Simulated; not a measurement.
Computed results, one entry a study.

```cif
data_rh
_symmetry_space_group_name_H-M 'P 1'
_symmetry_Int_Tables_number 1
_cell_length_a 3.8000
_cell_length_b 2.6870
_cell_length_c 31.4350
_cell_angle_alpha 90.000
_cell_angle_beta 90.000
_cell_angle_gamma 90.000
_cell_volume 320.97
loop_
_atom_site_label
_atom_site_type_symbol
_atom_site_fract_x
_atom_site_fract_y
_atom_site_fract_z
_atom_site_occupancy
Rh1 Rh 0.00000 0.00000 0.29309 1
Rh2 Rh 0.50000 0.50000 0.32959 1
Rh3 Rh 0.00000 0.00000 0.37356 1
Rh4 Rh 0.50000 0.50000 0.41452 1
Rh5 Rh 0.00000 0.00000 0.45726 1
Rh6 Rh 0.50000 0.50000 0.50000 1
Rh7 Rh 0.00000 0.00000 0.54274 1
Rh8 Rh 0.50000 0.50000 0.58548 1
Rh9 Rh 0.00000 0.00000 0.62644 1
Rh10 Rh 0.50000 0.50000 0.67041 1
Rh11 Rh 0.00000 0.00000 0.70691 1
_calc_subject 'Surface bands of Rh(110), 11 layers'
_calc_method 'plane-wave DFT, LDA, built-in PAW (and 1 further level or step)'
_calc_program 'unnamed code'
_calc_settings_of_one_run 'cutoff 420 eV, 10×14×1 k-mesh, Fermi-Dirac occupations, smearing width 0.05 eV, surface Rh(110), 11 layers, PAW set soft 2'
_calc_cost '5 runs, 53 min in all on 4 threads of Intel Xeon Platinum 8259CL at 2.50GHz (Skylake/Cascade Lake), shared host (the runs of this entry)'
_calc_notes 'The program’s warnings: xc potential rough in thin density. The slab has an inversion centre, so with spin-orbit coupling every level stays doubly degenerate, and a Rashba splitting of one face can’t be read off as a split pair. The in-plane lattice is held at a typed value, so part of the relaxation answers the strain against the functional’s own lattice constant. Image-potential states are missing at this level, since the potential falls off too fast in the vacuum.'
_calc_work_function '4.96 eV'
_calc_surface_weighted_level_nearest_the_fermi_level_at_s '0.603 eV'
_calc_surface_weighted_level_nearest_the_fermi_level_at_the_zone_centre '-2.42 eV'
_calc_surface_weighted_level_nearest_the_fermi_level_at_x '0.306 eV'
```

[Logs are printed without paths, hosts, clocks, repeated set-up lines and the standing remarks that a program may print on its own settings, such as how far it seeks lower states.]

[Hosts, paths, dates, database ids (printed as entryN), source tags and the programs' standing remarks are cut or masked in the printed files.]

[Maps of the electrostatic potential energy from the program leave out the sawtooth potential of an applied field or a dipole correction, so their vacuum need not be flat; planar profiles and work functions include it.]
